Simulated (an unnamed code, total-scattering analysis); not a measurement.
# diamond-type Si: Uiso of Si against temperature

Simulated by ab initio molecular dynamics with the unnamed code (PBEsol, plane waves, PAW set soft_1, Langevin thermostat, no spin, fixed volume); 64 atoms, 2x2x2 cells of the structure type at a set edge of 5.45 A, fixed, all runs from the same start, mean pressure 0.2 GPa in the coldest, classical nuclei. Uiso is the variance of an atom's position about its mean, per direction. The PAW data were made for PBE and serve here under another functional, an error of its own that isn't tested here. Other members of the planned series didn't finish.

| mean T (K) | Uiso of Si (Å²) |
| --- | --- |
| 296 | 0.00567 |
| 511 | ? |
| 824 | 0.01739 |
| 1132 | 0.02553 |

**Task.** Fit U/T against T with a straight line, read an effective Debye temperature from it, and predict the withheld row.

U/T in 10⁻⁵ Å²/K: 1.916 at 296 K, 2.110 at 824 K, 2.255 at 1132 K. The means are 750.67 K and 2.094; Σ(x − x̄)(y − ȳ) = 143.5 and Σ(x − x̄)² = 3.5751e+05, so the slope is 4.014e-04 per K and the intercept 1.792.

The intercept is the harmonic part: U = 3ħ²T/(M k θ²) with 3ħ²/(k u Å²) = 145.5 K and M = 28.09 u gives θ = √(145.5/(28.09 × 1.792×10⁻⁵)) = 538 K, an effective value for this element. The slope is the anharmonic part: by 1132 K it adds 25 % to U.

At 511 K, U = 511 × (1.792 + 0.205)×10⁻⁵ = 0.01021 Å²; the run gave 0.01008, a miss of +1.3 %. Each U comes from one short run, so slope and intercept carry its noise.

Measured cost of this study's runs, whether or not they are used above (unnamed code, PBEsol, Si, 64 atoms, k-mesh 1×1×1, cutoff 420 eV), on shared hosts:

| run | hardware | wall time |
| --- | --- | --- |
| dynamics of 1656 steps | 4 threads of Arm Neoverse V1 | 1.6 h |
| dynamics of 1444 steps | 4 threads of Arm Neoverse V1 | 1.6 h |
| dynamics of 1470 steps | 4 threads of Arm Neoverse V2 | 75 min |
| dynamics of 1274 steps | 4 threads of Arm Neoverse V2 | 74 min |
